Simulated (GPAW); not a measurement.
Entries from a set of simulations; values are calculated unless marked as measured.

```json
{"subject": "RbBr (honeycomb monolayer): one start, several treatments of the self-energy", "lattice_ang": [[5.6984, 0.0, 0.0], [-2.8492, 4.9349, 0.0], [0.0, 0.0, 11.4]], "atoms": [["Rb", 0.3333, 0.6667, 0.4999], ["Br", 0.6667, 0.3333, 0.5001]], "method": "DFT, PBE, plane waves, PAW (and 3 further levels or steps)", "program": "GPAW 26.7.0", "settings_of_one_run": "cutoff 450 eV, GPAW PAW setups 1.2.1 data release, 6×6×1 k-mesh, nbands 530", "notes": "The structure was relaxed with PBE. Limits: no spin-orbit coupling. Bands and cutoff are finite, so the gap is not at the basis limit. The miss can reach some tenths of an eV and take either sign; the mesh is an error of its own. The program warns of a poor linear fit in the extrapolation of some level, so the extrapolated values are rough.", "results": {"one_shot_hse06": "5.255 eV", "g0w0_extrapolated_in_the_cutoff": "8.062 eV", "one_shot_hartree_fock": "10.623 eV", "known_limits": "not at the basis limit; no spin-orbit coupling"}}
```

Wall times in the study that this comes from, which may hold more runs than are used here (GPAW, RbBr, 2 atoms, k-mesh 6×6×1, cutoff 450 eV), on shared hosts:

| run | level | bands | screening cutoff | frequencies | hardware | wall time |
| --- | --- | --- | --- | --- | --- | --- |
| SCF | PBE | – | – | – | 8 MPI ranks of Intel Xeon Platinum 8259CL at 2.50GHz (Skylake/Cascade Lake) | 7.4 s |
| states at fixed density | PBE | 530 | – | – | 7 MPI ranks of Intel Xeon Platinum 8259CL at 2.50GHz (Skylake/Cascade Lake) | 3.8 min |
| hybrid levels | HSE06 on PBE | – | – | – | 8 MPI ranks of Intel Xeon Platinum 8259CL at 2.50GHz (Skylake/Cascade Lake) | 5.1 s |
| G0W0 | PBE | – | 80 eV | full frequency | 8 MPI ranks of Intel Xeon Platinum 8259CL at 2.50GHz (Skylake/Cascade Lake) | 10 min |
| hybrid levels | Hartree-Fock on PBE | – | – | – | 8 MPI ranks of Intel Xeon Platinum 8259CL at 2.50GHz (Skylake/Cascade Lake) | 5.4 s |

Each time is that of one step. Some steps read the files of earlier runs, which need not all be listed here.

[Paths, hosts, dates, memory and timing lines, banners, echoed tables and standing remarks are left out of the program output.]

[Logs are printed without paths, hosts, clocks, repeated set-up lines and the standing remarks that a program may print on its own settings, such as how far it seeks lower states.]

[Runs of the session that timed out or met a known fault of the program may be left out.]

[Hosts, paths, dates, database ids (printed as entryN), source tags and the programs' standing remarks are cut or masked in the printed files.]
